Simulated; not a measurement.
## Simulated STM of Mo(211)

Wanted: filled- and empty-state images of Mo(211).

Calculated with an electronic-structure code; plane-wave DFT, PBE-D3(BJ), built-in PAW, in the first sound run; inputs show where later runs differ.

## Step 1: Starting point

The cell holds 7 atoms: 7 Mo. Its edges and angles: a = 2.728 Å, b = 4.455 Å, c = 24.716 Å, α = 90.0°, β = 90.0°, γ = 90.0°. Vacuum lies along c.

## Step 2: Relaxing the slab

The structure is relaxed first, because levels and dipoles at a surface follow the positions of the outer atoms.

File input.yaml:

```yaml
crystal:
  lattice:
    - [2.72798002, 0.0, 0.0]
    - [0.0, 4.45477272, 0.0]
    - [0.0, 0.0, 24.7158926898]
  atoms:
    - { symbol: Mo, position: [0.0, 0.5, 0.3439082742] }
    - { symbol: Mo, position: [0.33333333, 0.0, 0.3959388495] }
    - { symbol: Mo, position: [0.66666667, 0.5, 0.4479694247] }
    - { symbol: Mo, position: [0.0, 0.0, 0.5] }
    - { symbol: Mo, position: [0.33333333, 0.5, 0.5520305753] }
    - { symbol: Mo, position: [0.66666667, 0.0, 0.6040611505] }
    - { symbol: Mo, position: [0.0, 0.5, 0.6560917258] }
kpoints:
  mp_grid: { grid: [10, 6, 1] }
hamiltonian:
  xc: pbe
  dispersion: d3bj
scf:
  occupations: { method: fermi_dirac, width: 0.1 }
  convergence: { dr2_threshold: 1.0e-08 }
efield:
  axis: 3
  dipole_correction: true
  ramp_position: 0.97
  ramp_width: 0.06
relax:
  f_tol: 0.015
  max_steps: 90
  constraints: [{ sites: [0, 1] }]
output:
  write_potential: true
  write_density: true
  volumetric_format: npy
```

Launch:

```
$ dft run input.yaml --threads 2 --pin off --max-ram 3072MiB --backend cpu --events-out ev --progress --plain --runs-dir out
```

Numbers of over 12 decimals in the logs are rounded to 6 here.

Output:

```text
Engine: dft, aarch64-unknown-linux-gnu
Pseudopotentials: kind: paw
Pseudopotential: Mo, paw, valence charge 14, recommended cutoff 420 eV (normal), Mo.paw
Functional definition: PBE
  parameter kappa = 0.804
  parameter beta = 0.066725
  exchange = pbe_x(kappa = kappa, mu = beta*pi^2/3)
  correlation = pbe_c(beta = beta)
Crystal: 7 atoms, lattice volume = 300.361 Å³
Basis set: ecut = 420 eV, 5929 PW (Γ), exchange–correlation on 40×60×360 points (8 copies of the dense FFT grid, shifted against one another)
Bands: 59, of which v1, the nominal top of the filled ones, is band 49 counted from 1 (48 counted from 0)
Symmetry: 2 space group operations
k-points: 24 of 60 (time reversal used)
Non-local potential: Mo, projectors of the file, l = 0: 3, l = 1: 2, l = 2: 2, l = 3: 1
PAW form: soft (Blöchl's): semilocal exchange-correlation on the pseudo side does not see the compensation charge
PAW one-centre angular grid: Mo, 590 points (default); XC on 64 Gauss nodes
Initial density: superposition of atomic densities (neutral atoms: chi_scale 0, normalization atom), corrected by the library's trained network
Initial wavefunctions: pseudopotential atomic-orbital guess
Functional: x = pbe(κ = 0.804, μ = 0.219515), c = pbe(β = 0.066725)
SCF iter   1: F=—  HF=-34691.031671 eV  |F-HF|=—  |Δ(HF+E_count)|=         —  Δρ=3.69e-3  dr2=1.84e-1  ethr=1.77e-3  p=0.000 e·Å  D=7.47e-14 V/Å  ΔV_dip=-0.00 eV  dr2_dipole=3.87e-8  V_vac-E_F(+/−)=3.95/3.95 eV  ⟨swp⟩=9.3  Hψ=6815  notcnv=0
efield: sawtooth ramp at fractional position 0.9700 (set: `efield.ramp_position`, or a place that a band, a saddle search or an elastic batch's reference lends), width 0.0600; the density the first Hamiltonian is built on has a dipole p = 0.000 e·Å; the dipole correction subtracts the counter field D = 7.47e-14 V/Å, which shifts the + side's vacuum level by -0.00 eV against the − side's; the planar-averaged density in the ramp window peaks in size at 1.8e-6 e/Å³
preconditioner: auto → LDOS  [metal: Δε(μ)=0.001 eV  Ē_g=3.702 eV  σ=0.100 eV  W_gap=0.00  n_scr=42 (ndim 8)  ℏωp=13.9 eV  f_vac=0.552  D(μ)=6.53/eV (n_scr^D=36)  β→1.0]
SCF iter   2: F=—  HF=-34691.029304 eV  |F-HF|=—  |Δ(HF+E_count)|=   2.37e-3  Δρ=1.79e-3  dr2=1.97e-2  ethr=1.88e-4  p=0.000 e·Å  D=1.03e-6 V/Å  ΔV_dip=-0.00 eV  dr2_dipole=3.57e-8  V_vac-E_F(+/−)=4.01/4.01 eV  ⟨swp⟩=1.6  Hψ=1744  notcnv=0
SCF iter   3: F=—  HF=-34691.027772 eV  |F-HF|=—  |Δ(HF+E_count)|=   1.53e-3  Δρ=5.65e-4  dr2=2.76e-3  ethr=2.01e-5  p=-0.000 e·Å  D=-8.71e-7 V/Å  ΔV_dip=0.00 eV  dr2_dipole=4.84e-9  V_vac-E_F(+/−)=4.03/4.03 eV  ⟨swp⟩=2.1  Hψ=1947  notcnv=0
SCF iter   4: F=—  HF=-34691.027629 eV  |F-HF|=—  |Δ(HF+E_count)|=   1.43e-4  Δρ=1.45e-4  dr2=1.72e-4  ethr=2.82e-6  p=-0.000 e·Å  D=-7.25e-7 V/Å  ΔV_dip=0.00 eV  dr2_dipole=4.62e-12  V_vac-E_F(+/−)=4.05/4.05 eV  ⟨swp⟩=2.1  Hψ=1960  notcnv=0
SCF iter   5: F=—  HF=-34691.027628 eV  |F-HF|=—  |Δ(HF+E_count)|=   1.26e-6  Δρ=5.47e-5  dr2=3.93e-5  ethr=1.75e-7  p=-0.000 e·Å  D=-5.65e-7 V/Å  ΔV_dip=0.00 eV  dr2_dipole=7.17e-11  V_vac-E_F(+/−)=4.06/4.06 eV  ⟨swp⟩=2.8  Hψ=2413  notcnv=0
SCF iter   6: F=—  HF=-34691.027736 eV  |F-HF|=—  |Δ(HF+E_count)|=   1.08e-4  Δρ=2.67e-5  dr2=4.70e-6  ethr=4.01e-8  p=-0.000 e·Å  D=-1.94e-7 V/Å  ΔV_dip=0.00 eV  dr2_dipole=2.67e-12  V_vac-E_F(+/−)=4.07/4.07 eV  ⟨swp⟩=2.1  Hψ=1967  notcnv=0
SCF iter   7: F=—  HF=-34691.027523 eV  |F-HF|=—  |Δ(HF+E_count)|=   2.13e-4  Δρ=8.13e-6  dr2=3.31e-7  ethr=4.80e-9  p=-0.000 e·Å  D=-9.11e-8 V/Å  ΔV_dip=0.00 eV  dr2_dipole=1.27e-12  V_vac-E_F(+/−)=4.07/4.07 eV  ⟨swp⟩=2.9  Hψ=2408  notcnv=0
SCF iter   8: F=—  HF=-34691.027524 eV  |F-HF|=—  |Δ(HF+E_count)|=   4.08e-7  Δρ=3.19e-6  dr2=4.46e-8  ethr=3.38e-10  p=-0.000 e·Å  D=-1.89e-8 V/Å  ΔV_dip=0.00 eV  dr2_dipole=1.86e-13  V_vac-E_F(+/−)=4.07/4.07 eV  ⟨swp⟩=3.4  Hψ=2799  notcnv=0
SCF iter   9: F=-34691.027524 eV  HF=-34691.027524 eV  |F-HF|=1.12e-8  |Δ(HF+E_count)|=   6.78e-8  Δρ=1.00e-6  dr2=2.34e-9  ethr=1.02e-11  p=0.000 e·Å  D=8.06e-9 V/Å  ΔV_dip=-0.00 eV  dr2_dipole=6.07e-13  V_vac-E_F(+/−)=4.07/4.07 eV  ⟨swp⟩=10.8  Hψ=10455  notcnv=0
SCF 1 converged in 9 iterations: F = -34691.027524 eV  dr2 = 2.34e-9
  greatest PAW one-centre occupation: 0.998 electrons in one spin orbital (limit 2), on the Mo atom at site 6 (counted from 0), in its partial waves of l = 0
relax step   1: F+E_penalty+E_count = -34691.02752398 eV  Δ(F+E_penalty+E_count) = +0.000e0 eV  max|allowed force component| = 1.783e0 eV/Å  Δτ_max = 0.0000 Å  (9 SCF iters, accepted)
Initial density: handed on by an earlier stage of this run
Initial wavefunctions: those handed on with the density
iter 1 solved again at ethr=4.39e-4 eV; its pass at ethr=3.10e-3 eV (dr2=4.30e-1 eV) is discarded
SCF iter   1: F=—  HF=-34691.295259 eV  |F-HF|=—  |Δ(HF+E_count)|=         —  Δρ=1.04e-2  dr2=4.75e-1  ethr=4.39e-4  p=-0.000 e·Å  D=-4.81e-7 V/Å  ΔV_dip=0.00 eV  dr2_dipole=1.39e-2  V_vac-E_F(+/−)=4.10/4.10 eV  ⟨swp⟩=2.0  Hψ=5212  notcnv=0
efield: sawtooth ramp at fractional position 0.9700 (set: `efield.ramp_position`, or a place that a band, a saddle search or an elastic batch's reference lends), width 0.0600; the density the first Hamiltonian is built on has a dipole p = -0.000 e·Å; the dipole correction subtracts the counter field D = -4.81e-7 V/Å, which shifts the + side's vacuum level by +0.00 eV against the − side's; the planar-averaged density in the ramp window peaks in size at 2.4e-6 e/Å³
eigensolver tolerance schedule calibrated: the retry pair's looser diagonalisation under-reported the residual by θ = 0.09 (0.11/decade); ethr = c·dr2/N_el runs at the constant in force after the calibration composes with the one it found (an armed cap, an earlier calibration), c = 8.3e-2
preconditioner: auto → LDOS  [metal: Δε(μ)=0.025 eV  Ē_g=3.802 eV  σ=0.100 eV  W_gap=0.06  n_scr=42 (ndim 8)  ℏωp=13.9 eV  f_vac=0.558  D(μ)=5.86/eV (n_scr^D=32)  β→1.0]
SCF iter   2: F=—  HF=-34691.277492 eV  |F-HF|=—  |Δ(HF+E_count)|=   1.78e-2  Δρ=4.48e-3  dr2=1.76e-1  ethr=4.00e-4  p=-0.002 e·Å  D=-9.50e-4 V/Å  ΔV_dip=0.02 eV  dr2_dipole=1.18e-3  V_vac-E_F(+/−)=4.03/4.00 eV  ⟨swp⟩=3.3  Hψ=2590  notcnv=0
SCF iter   3: F=—  HF=-34691.257417 eV  |F-HF|=—  |Δ(HF+E_count)|=   2.01e-2  Δρ=1.42e-3  dr2=1.64e-2  ethr=1.49e-4  p=-0.006 e·Å  D=-3.57e-3 V/Å  ΔV_dip=0.09 eV  dr2_dipole=1.03e-4  V_vac-E_F(+/−)=4.11/4.02 eV  ⟨swp⟩=2.2  Hψ=2400  notcnv=0
[...]
SCF iter   7: F=—  HF=-34691.296147 eV  |F-HF|=—  |Δ(HF+E_count)|=   1.16e-4  Δρ=2.10e-5  dr2=2.61e-6  ethr=2.81e-8  p=-0.008 e·Å  D=-4.97e-3 V/Å  ΔV_dip=0.12 eV  dr2_dipole=4.64e-7  V_vac-E_F(+/−)=4.07/3.95 eV  ⟨swp⟩=2.4  Hψ=2238  notcnv=0
SCF iter   8: F=—  HF=-34691.295937 eV  |F-HF|=—  |Δ(HF+E_count)|=   2.09e-4  Δρ=6.54e-6  dr2=2.96e-7  ethr=2.66e-9  p=-0.009 e·Å  D=-5.14e-3 V/Å  ΔV_dip=0.13 eV  dr2_dipole=7.20e-10  V_vac-E_F(+/−)=4.07/3.95 eV  ⟨swp⟩=3.1  Hψ=2970  notcnv=0
SCF iter   9: F=—  HF=-34691.295938 eV  |F-HF|=—  |Δ(HF+E_count)|=   1.61e-7  Δρ=2.37e-6  dr2=5.36e-8  ethr=3.02e-10  p=-0.009 e·Å  D=-5.18e-3 V/Å  ΔV_dip=0.13 eV  dr2_dipole=2.55e-11  V_vac-E_F(+/−)=4.07/3.95 eV  ⟨swp⟩=2.7  Hψ=2592  notcnv=0
SCF iter  10: F=-34691.295938 eV  HF=-34691.295938 eV  |F-HF|=4.82e-9  |Δ(HF+E_count)|=   3.38e-8  Δρ=8.38e-7  dr2=3.48e-9  ethr=1.02e-11  p=-0.009 e·Å  D=-5.21e-3 V/Å  ΔV_dip=0.13 eV  dr2_dipole=3.03e-11  V_vac-E_F(+/−)=4.07/3.95 eV  ⟨swp⟩=11.0  Hψ=10543  notcnv=0
SCF 3 converged in 10 iterations: F = -34691.295938 eV  dr2 = 3.48e-9
relax step   3: F+E_penalty+E_count = -34691.29593758 eV  Δ(F+E_penalty+E_count) = -4.111e-2 eV  max|allowed force component| = 3.057e-1 eV/Å  Δτ_max = 0.1952 Å  (10 SCF iters, accepted)
[...]
relax step   4: F+E_penalty+E_count = -34691.31535450 eV  Δ(F+E_penalty+E_count) = -1.942e-2 eV  max|allowed force component| = 5.847e-2 eV/Å  Δτ_max = 0.1074 Å  (9 SCF iters, accepted)
[...]
relax step   5: F+E_penalty+E_count = -34691.31605282 eV  Δ(F+E_penalty+E_count) = -6.983e-4 eV  max|allowed force component| = 2.667e-2 eV/Å  Δτ_max = 0.0183 Å  (7 SCF iters, accepted)
SCF iter   1: F=—  HF=-34691.316246 eV  |F-HF|=—  |Δ(HF+E_count)|=         —  Δρ=2.37e-4  dr2=2.11e-4  ethr=1.40e-6  p=-0.009 e·Å  D=-5.21e-3 V/Å  ΔV_dip=0.13 eV  dr2_dipole=3.06e-5  V_vac-E_F(+/−)=4.08/3.95 eV  ⟨swp⟩=2.0  Hψ=2363  notcnv=0
efield: sawtooth ramp at fractional position 0.9700 (set: `efield.ramp_position`, or a place that a band, a saddle search or an elastic batch's reference lends), width 0.0600; the density the first Hamiltonian is built on has a dipole p = -0.009 e·Å; the dipole correction subtracts the counter field D = -5.21e-3 V/Å, which shifts the + side's vacuum level by +0.13 eV against the − side's; the planar-averaged density in the ramp window peaks in size at 2.7e-6 e/Å³
preconditioner: auto → LDOS  [metal: Δε(μ)=0.044 eV  Ē_g=3.854 eV  σ=0.100 eV  W_gap=0.11  n_scr=42 (ndim 8)  ℏωp=13.9 eV  f_vac=0.561  D(μ)=5.81/eV (n_scr^D=32)  β→1.0]
SCF iter   2: F=—  HF=-34691.316234 eV  |F-HF|=—  |Δ(HF+E_count)|=   1.16e-5  Δρ=9.61e-5  dr2=5.65e-5  ethr=2.16e-7  p=-0.009 e·Å  D=-5.22e-3 V/Å  ΔV_dip=0.13 eV  dr2_dipole=1.54e-8  V_vac-E_F(+/−)=4.08/3.95 eV  ⟨swp⟩=2.7  Hψ=2969  notcnv=0
SCF iter   3: F=—  HF=-34691.316332 eV  |F-HF|=—  |Δ(HF+E_count)|=   9.79e-5  Δρ=3.32e-5  dr2=9.14e-6  ethr=5.77e-8  p=-0.009 e·Å  D=-5.18e-3 V/Å  ΔV_dip=0.13 eV  dr2_dipole=4.17e-7  V_vac-E_F(+/−)=4.08/3.95 eV  ⟨swp⟩=2.2  Hψ=2428  notcnv=0
SCF iter   4: F=—  HF=-34691.316123 eV  |F-HF|=—  |Δ(HF+E_count)|=   2.10e-4  Δρ=9.40e-6  dr2=3.07e-7  ethr=9.33e-9  p=-0.009 e·Å  D=-5.17e-3 V/Å  ΔV_dip=0.13 eV  dr2_dipole=1.68e-9  V_vac-E_F(+/−)=4.08/3.95 eV  ⟨swp⟩=2.5  Hψ=2285  notcnv=0
SCF iter   5: F=—  HF=-34691.316123 eV  |F-HF|=—  |Δ(HF+E_count)|=   4.96e-8  Δρ=2.31e-6  dr2=3.26e-8  ethr=3.14e-10  p=-0.009 e·Å  D=-5.17e-3 V/Å  ΔV_dip=0.13 eV  dr2_dipole=6.62e-10  V_vac-E_F(+/−)=4.08/3.95 eV  ⟨swp⟩=2.8  Hψ=2708  notcnv=0
SCF iter   6: F=-34691.316123 eV  HF=-34691.316123 eV  |F-HF|=2.30e-9  |Δ(HF+E_count)|=   3.11e-8  Δρ=9.10e-7  dr2=4.84e-9  ethr=1.02e-11  p=-0.009 e·Å  D=-5.16e-3 V/Å  ΔV_dip=0.13 eV  dr2_dipole=8.88e-11  V_vac-E_F(+/−)=4.08/3.95 eV  ⟨swp⟩=10.7  Hψ=10494  notcnv=0
SCF 6 converged in 6 iterations: F = -34691.316123 eV  dr2 = 4.84e-9
relax step   6: F+E_penalty+E_count = -34691.31612256 eV  Δ(F+E_penalty+E_count) = -6.974e-5 eV  max|allowed force component| = 2.410e-3 eV/Å  Δτ_max = 0.0037 Å  (6 SCF iters, accepted)
NSCF: frozen V_eff on 24 k-points
the band table was solved once a step of the walk had ended and its energy, with any forces and stress, was formed, with the checks that follow a solve (6154 applications of the Hamiltonian). They found nothing against the state; the energy, forces and stress were not computed again (output.eigenvalues in the input reference)
WARN: The output density's exchange-correlation potential varies sharply where the density is thin. Do not read a vacuum level from v_tot or v_xc, or from such a field of the output density. On a cell that repeats whose density bears no net charge and no dipole along the vacuum's axis use v_es (v_loc + v_h of the components); under efield.dipole_correction with no amplitude use v_es + v_field, which holds any externa [...]
SCF converged after 6 iterations
Free energy (F): -34691.316123 eV
Harris-Foulkes:  -34691.316123 eV  (|F-HF|=2.30e-9)
Internal energy: -34691.122463 eV  (E = F + TS)
E sigma→0 (E₀):  -34691.219293 eV
Entropy (-TS):   -0.193659 eV (-27.666 meV/atom)
Fermi energy:    5.198977 eV
Dipole field:    D = -0.005169 V/Å  (p = -0.008581 e·Å, saw-weighted, corrected)
Work function:   Φ+ = 4.0796 eV   Φ− = 3.9518 eV
Levels:          The Fermi level and band energies are counted from a zero that moves with the ramp; work functions are not
--- Per-component energies (eV) ---
  E_band       = -1930.968625
  E_kinetic    = 3082.982691
  E_local      = -128296.391918  (includes V_loc(G=0)·N_el)
  E_nonlocal   = 1004.731016
  E_hartree    = 62442.032647
  E_xc         = -1279.682781
  E_vxc        = -1596.555954  (∫ρ·V_xc dr)
  E_paw        = -22410.287925  (= ΣΔE_a)
  E_vpaw       = -1009.761937  (= ΣTr[D̂ρ^β])
  E_aug_tail   = 0.000300  (compensation charges beyond the density's cutoff)
  E_efield     = 0.000022  (sawtooth field / dipole correction)
  E_vefield    = -0.046111  (∫n·V_field dr)
  E_ewald      = 50769.185994
  E_disp       = -3.692508  (pairwise vdW)
  E_smearing   = -0.193659  (= −TS)
  E_closure    = -0.000000  (closes the sum)
  Σ components = -34691.316123   (vs F -34691.316123, Δ=0.00e0)
--- Forces (eV/Å), atoms counted from 1 ---
  atom   1  Mo    -0.23505855    -0.00000000     1.40478728
  atom   2  Mo     0.23666075     0.00000000    -1.40715452
  atom   3  Mo     0.00096994     0.00000000     0.00092864
  atom   4  Mo     0.00027922    -0.00000000    -0.00061099
  atom   5  Mo    -0.00137687     0.00000000    -0.00111544
  atom   6  Mo     0.00017358     0.00000000     0.00079896
  atom   7  Mo    -0.00165113    -0.00000000     0.00240955
  max |Σ_I F_I| component: 4.35e-5 eV/Å
--- Band table (eV; the first three rows and the last of 24) ---
  k-point 0: bands = [... 45 lower, 3.7941, 3.9685, 4.0318, 4.5289, 4.6792, 5.5046, 5.9951, 6.1309, ... 6 higher]
  k-point 1: bands = [... 45 lower, 3.9762, 4.1560, 4.5183, 4.8350, 4.9482, 5.7379, 6.0770, 6.1529, ... 6 higher]
  k-point 2: bands = [... 45 lower, 4.2859, 4.4612, 5.2719, 5.3156, 5.7458, 6.0550, 6.1436, 6.2639, ... 6 higher]
  k-point 23: bands = [... 45 lower, 3.9858, 4.5213, 5.5052, 5.6614, 5.7941, 5.8086, 6.4763, 6.5091, ... 6 higher]
--- Relaxed structure (6 steps of the walk, 6 accepted, 0 SCFs on fresh bases) ---
  F+E_penalty+E_count = -34691.31612256 eV   max|allowed force component| = 2.410e-3 eV/Å
  atoms:
    - { symbol: Mo, position: [0.0, 0.500000, 0.3439082742] }
    - { symbol: Mo, position: [0.33333333, 0.0, 0.3959388495] }
    - { symbol: Mo, position: [0.690208, 0.500000, 0.442974] }
    - { symbol: Mo, position: [0.010051, 1.7194730213449784e-18, 0.497209] }
    - { symbol: Mo, position: [0.334345, 0.500000, 0.548821] }
    - { symbol: Mo, position: [0.687848, 1.988277607121879e-18, 0.600833] }
    - { symbol: Mo, position: [0.035465, 0.500000, 0.644513] }
```

Elapsed: 3.8 min, on 2 threads of Arm Neoverse N1, shared host; peak memory 0.66 GiB.

Step by step:

```
step  energy less that of the first step (eV)  largest force component (eV/Å)
   1                                   0.0000                          1.7827
   2                                  -0.2273                          0.5230
   3                                  -0.2684                          0.3057
   4                                  -0.2878                          0.0585
   5                                  -0.2885                          0.0267
   6                                  -0.2886                          0.0024
```

Forces are held to the 2 operations that the run works with; a distortion that breaks them can't arise in this run.

The atoms that moved most (Å):

```csv
atom,dx,dy,dz,length
Mo7,0.097,0.000,-0.286,0.302
Mo3,0.064,0.000,-0.123,0.139
Mo6,0.058,0.000,-0.080,0.099
Mo5,0.003,0.000,-0.079,0.079
Mo4,0.027,0.000,-0.069,0.074
```

This step gave:

```
energy at zero smearing        : -34691.2193 eV
work function, upper face      : 4.080 eV
work function, lower face      : 3.952 eV
dipole along the normal        : -0.008581 e·Å
step between the vacuum levels : 0.1278 eV
```

The relaxation took 6 steps and lowered the energy by 0.29 eV; the largest force on the free atoms ends at 0.0024 eV/Å.

The work function of the upper face is 4.08 eV.

(Part 1 of 3 ends here.)

[Logs are printed without paths, hosts, clocks, repeated set-up lines and the standing remarks that a program may print on its own settings, such as how far it seeks lower states.]

[Hosts, paths, dates, database ids (printed as entryN), source tags and the programs' standing remarks are cut or masked in the printed files.]
